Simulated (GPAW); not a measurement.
# In2S2 monolayer in an electric field, part 2 of 3

Aim: the dipole that a field along the normal induces in In2S2 monolayer.

GPAW 26.7.0; GPAW, PAW setups; layer in a repeated cell with vacuum, relaxation of atoms and in-plane cell (the session's first sound run).

So far, upper work function (eV): step 3 (the slab's potential) 5.45.

### Step 4. In a field

Level of this step: GPAW, PAW setups; slab in vacuum (GPAW).

A uniform field along the normal polarises the slab; the atoms stay fixed, so this is the electronic response alone.

run.py

```python
import json
import numpy as np
from ase import Atoms
from gpaw import GPAW, PW
from gpaw.external import ConstantElectricField

slab = Atoms(
    ['S', 'In', 'In', 'S'],
    positions=[
        [-0.00000, 2.25842, 7.00000],
        [0.00000, -0.00000, 8.17841],
        [-0.00000, 0.00000, 10.99807],
        [-0.00000, 2.25842, 12.17648]],
    cell=[[3.91168, -0.0, 0.0], [-1.95584, 3.38762, 0.0], [0.0, 0.0, 19.1765]],
    pbc=[True, True, False])

slab.calc = GPAW(mode=PW(400), xc='PBE', kpts={'size': (9, 9, 1), 'gamma': True},
                 occupations={'name': 'fermi-dirac', 'width': 0.05}, nbands='160%',
                 convergence={'density': 1e-05}, maxiter=200,
                 poissonsolver={'dipolelayer': 'xy'},
                 external=ConstantElectricField(-0.2, [0, 0, 1]),
                 symmetry={'tolerance': 1e-3}, txt='slab.txt')
result = {}
energy = slab.get_potential_energy()
fermi = slab.calc.get_fermi_level()
v = slab.calc.get_electrostatic_potential().mean((0, 1)) - fermi
n = slab.calc.get_pseudo_density().mean((0, 1))
L = slab.cell[2, 2]
z = np.arange(len(v)) * L / len(v)
low, high = slab.positions[:, 2].min(), slab.positions[:, 2].max()
below, above = np.interp([low - 4.8, high + 4.8], z, v)
slopes = [np.interp(x, z, np.gradient(v, z)) for x in (low - 4.8, high + 4.8)]
eps = np.array([[slab.calc.get_eigenvalues(k, s) for k in range(len(slab.calc.get_ibz_k_points()))]
                for s in range(slab.calc.get_number_of_spins())]) - fermi
top, bottom = eps[eps < 0].max(), eps[eps > 0].min()
dipole = slab.get_dipole_moment()[2]
print(f'energy {energy:.4f} eV, Fermi level {fermi:.4f} eV, dipole {dipole:.5f} e A')
print(f'potential 4.8 A off the faces, from the Fermi level: lower {below:.4f} eV, upper {above:.4f} eV')
print(f'slope of the potential there: lower {slopes[0]:.5f}, upper {slopes[1]:.5f} eV/A')
print(f'nearest levels on the mesh: {top:.4f} and {bottom:.4f} eV')
print('magnetic moment', round(slab.get_magnetic_moment(), 3))
result.update(energy=energy, fermi=fermi, dipole=dipole, below=below, above=above, slopes=slopes, edges=[top, bottom],
              z=z.tolist(), v=v.tolist(), n=n.tolist(), positions=slab.positions.tolist(),
              forces=slab.get_forces(apply_constraint=False).tolist(), moments=slab.get_magnetic_moments().tolist())
json.dump(result, open('result.json', 'w'))
```

Launch:

```console
OMP_NUM_THREADS=1 OPENBLAS_NUM_THREADS=1 python run.py
```

What it wrote:

```text
energy -15.6164 eV, Fermi level -1.1931 eV, dipole -0.09943 e A
potential 4.8 A off the faces, from the Fermi level: lower 4.7677 eV, upper 6.1254 eV
slope of the potential there: lower -0.00013, upper 0.00020 eV/A
nearest levels on the mesh: -0.9105 and 0.7749 eV
magnetic moment 0.0
```

Elapsed: 96 s, on 1 thread of Arm Neoverse V1, shared host; peak memory 0.33 GiB.

Numbers from this step:

- dipole along the normal: -0.09943 e·Å
- levels nearest the Fermi level on the mesh: -0.9105, 0.7749 eV from the Fermi level
- potential below the slab, the applied field's own ramp left out: 4.768 eV from the Fermi level
- potential above the slab, the applied field's own ramp left out: 6.125 eV from the Fermi level

Table of electrostatic potential energy of an electron (without an applied field's), less the Fermi level, planar mean by z:

```
z (Å)  electrostatic potential energy of an electron (without an applied field's), less the Fermi level, planar mean (eV)
  0.0                                                                                                                5.45
  0.5                                                                                                                4.77
  1.0                                                                                                                4.77
  1.5                                                                                                                4.77
  2.0                                                                                                                4.77
  2.5                                                                                                                4.77
  3.0                                                                                                                4.77
  3.5                                                                                                                4.77
  4.0                                                                                                                4.76
  4.5                                                                                                                4.75
  5.0                                                                                                                4.70
  5.5                                                                                                                4.44
  6.0                                                                                                                3.17
  6.5                                                                                                               -2.27
  7.0                                                                                                               -12.8
  7.5                                                                                                               -8.30
  8.0                                                                                                               -13.0
  8.5                                                                                                               -9.58
  9.0                                                                                                              -0.773
  9.5                                                                                                                2.14
 10.0                                                                                                               0.971
 10.5                                                                                                               -5.53
 11.0                                                                                                               -13.4
 11.5                                                                                                               -8.12
 12.0                                                                                                               -10.9
 12.5                                                                                                               -5.31
 13.0                                                                                                                3.26
 13.5                                                                                                                5.49
 14.0                                                                                                                5.98
 14.5                                                                                                                6.09
 15.0                                                                                                                6.12
 15.5                                                                                                                6.12
 16.0                                                                                                                6.12
 16.5                                                                                                                6.13
 17.0                                                                                                                6.13
 17.5                                                                                                                6.13
 18.0                                                                                                                6.13
 18.5                                                                                                                6.13
 19.0                                                                                                                5.79
```

The dipole is now -0.0994 e Å, against -3.5e-4 in the run without a field.

### Step 5. In a field

run.py: that of step 4 with these lines changed.

```diff
@@ -20,3 +20,3 @@
                  poissonsolver={'dipolelayer': 'xy'},
-                 external=ConstantElectricField(-0.2, [0, 0, 1]),
+                 external=ConstantElectricField(-0.1, [0, 0, 1]),
                  symmetry={'tolerance': 1e-3}, txt='slab.txt')
```

What it wrote:

```text
energy -15.6089 eV, Fermi level -1.1915 eV, dipole -0.04971 e A
potential 4.8 A off the faces, from the Fermi level: lower 5.1047 eV, upper 5.7836 eV
slope of the potential there: lower -0.00015, upper 0.00018 eV/A
nearest levels on the mesh: -0.9111 and 0.7748 eV
magnetic moment 0.0
```

Run time: 96 s. Hardware: 1 thread; peak memory 0.33 GiB.

Numbers from this step:

```yaml
dipole_along_the_normal: -0.04971 e·Å
levels_nearest_the_fermi_level_on_the_mesh: -0.9111, 0.7748 eV from the Fermi level
potential_below_the_slab_the_applied_field_s_own_ramp_left_out: 5.105 eV from the Fermi level
potential_above_the_slab_the_applied_field_s_own_ramp_left_out: 5.784 eV from the Fermi level
```

Electrostatic potential energy of an electron (without an applied field's), less the Fermi level, planar mean against z:

```
z (Å)  electrostatic potential energy of an electron (without an applied field's), less the Fermi level, planar mean (eV)
  0.0                                                                                                                5.44
  0.5                                                                                                                5.10
  1.0                                                                                                                5.10
  1.5                                                                                                                5.10
  2.0                                                                                                                5.10
  2.5                                                                                                                5.10
  3.0                                                                                                                5.10
  3.5                                                                                                                5.10
  4.0                                                                                                                5.10
  4.5                                                                                                                5.09
  5.0                                                                                                                5.03
  5.5                                                                                                                4.76
  6.0                                                                                                                3.48
  6.5                                                                                                               -1.99
  7.0                                                                                                               -12.6
  7.5                                                                                                               -8.11
  8.0                                                                                                               -12.8
  8.5                                                                                                               -9.49
  9.0                                                                                                              -0.719
  9.5                                                                                                                2.14
 10.0                                                                                                               0.932
 10.5                                                                                                               -5.61
 11.0                                                                                                               -13.5
 11.5                                                                                                               -8.29
 12.0                                                                                                               -11.2
 12.5                                                                                                               -5.58
 13.0                                                                                                                2.95
 13.5                                                                                                                5.16
 14.0                                                                                                                5.65
 14.5                                                                                                                5.75
 15.0                                                                                                                5.78
 15.5                                                                                                                5.78
 16.0                                                                                                                5.78
 16.5                                                                                                                5.78
 17.0                                                                                                                5.78
 17.5                                                                                                                5.78
 18.0                                                                                                                5.78
 18.5                                                                                                                5.78
 19.0                                                                                                                5.61
```

The dipole is now -0.0497 e Å, against -3.5e-4 in the run without a field.

### Step 6. In a field

run.py: that of step 5 with these lines changed.

```diff
@@ -20,3 +20,3 @@
                  poissonsolver={'dipolelayer': 'xy'},
-                 external=ConstantElectricField(-0.1, [0, 0, 1]),
+                 external=ConstantElectricField(-0.05, [0, 0, 1]),
                  symmetry={'tolerance': 1e-3}, txt='slab.txt')
```

What it wrote:

```text
energy -15.6071 eV, Fermi level -1.1908 eV, dipole -0.02486 e A
potential 4.8 A off the faces, from the Fermi level: lower 5.2736 eV, upper 5.6130 eV
slope of the potential there: lower -0.00015, upper 0.00017 eV/A
nearest levels on the mesh: -0.9114 and 0.7745 eV
magnetic moment 0.0
```

It took 95 s on 1 thread; peak memory 0.33 GiB.

The electrostatic potential energy of an electron (without an applied field's), less the Fermi level, planar mean oscillates, so the rows of the table below give means over windows of 1 Å about each position, cut where the curve ends. Its maxima inside the range that stand out by 2 % of the span (Å: eV): 7.6: -7.90, 9.6: 2.22, 11.6: -7.72. Its minima: 7.0: -12.7, 8.2: -13.7, 11.0: -13.6, 12.1: -12.4.

Table of electrostatic potential energy of an electron (without an applied field's), less the Fermi level, planar mean by z; means over each step:

z (Å), electrostatic potential energy of an electron (without an applied field's), less the Fermi level, planar mean (eV) and a bar from the least value:
```
        0        5.3 ##############################
        1        5.3 #############################
        2        5.3 #############################
        3        5.3 #############################
        4        5.3 #############################
        5        5.2 #############################
        6        3.0 #########################
        7       -9.1 ####
        8      -11.1 
        9       -1.7 #################
       10        0.0 ####################
       11      -10.9 
       12       -9.6 ###
       13        1.7 #######################
       14        5.4 ##############################
       15        5.6 ##############################
       16        5.6 ##############################
       17        5.6 ##############################
       18        5.6 ##############################
       19        5.6 ##############################
```

### Step 7. Field on

run.py: that of step 6 with these lines changed.

```diff
@@ -20,3 +20,3 @@
                  poissonsolver={'dipolelayer': 'xy'},
-                 external=ConstantElectricField(-0.05, [0, 0, 1]),
+                 external=ConstantElectricField(0.05, [0, 0, 1]),
                  symmetry={'tolerance': 1e-3}, txt='slab.txt')
```

What it wrote:

```text
energy -15.6071 eV, Fermi level -1.1908 eV, dipole 0.02486 e A
potential 4.8 A off the faces, from the Fermi level: lower 5.6130 eV, upper 5.2736 eV
slope of the potential there: lower -0.00017, upper 0.00015 eV/A
nearest levels on the mesh: -0.9114 and 0.7745 eV
magnetic moment 0.0
```

Elapsed: 95 s, on 1 thread; peak memory 0.33 GiB.

The electrostatic potential energy of an electron (without an applied field's), less the Fermi level, planar mean oscillates, so the rows of the table below give means over windows of 1 Å about each position, cut where the curve ends. Its maxima inside the range that stand out by 2 % of the span (Å: eV): 7.6: -7.72, 9.6: 2.22, 11.6: -7.90. Its minima: 7.0: -12.4, 8.2: -13.6, 11.0: -13.7, 12.1: -12.7.

The electrostatic potential energy of an electron (without an applied field's), less the Fermi level, planar mean by z; means over each step:

```
z (Å)  electrostatic potential energy of an electron (without an applied field's), less the Fermi level, planar mean (eV)
    0                                                                                                                5.55
    1                                                                                                                5.61
    2                                                                                                                5.61
    3                                                                                                                5.61
    4                                                                                                                5.61
    5                                                                                                                5.50
    6                                                                                                                3.27
    7                                                                                                               -8.82
    8                                                                                                               -11.0
    9                                                                                                               -1.69
   10                                                                                                             -0.0347
   11                                                                                                               -11.0
   12                                                                                                               -9.79
   13                                                                                                                1.41
   14                                                                                                                5.09
   15                                                                                                                5.26
   16                                                                                                                5.27
   17                                                                                                                5.27
   18                                                                                                                5.27
   19                                                                                                                5.30
```

(Continued in part 3 of 3.)

[Logs are printed without paths, hosts, clocks, repeated set-up lines and the standing remarks that a program may print on its own settings, such as how far it seeks lower states.]

[Hosts, paths, dates, database ids (printed as entryN), source tags and the programs' standing remarks are cut or masked in the printed files.]
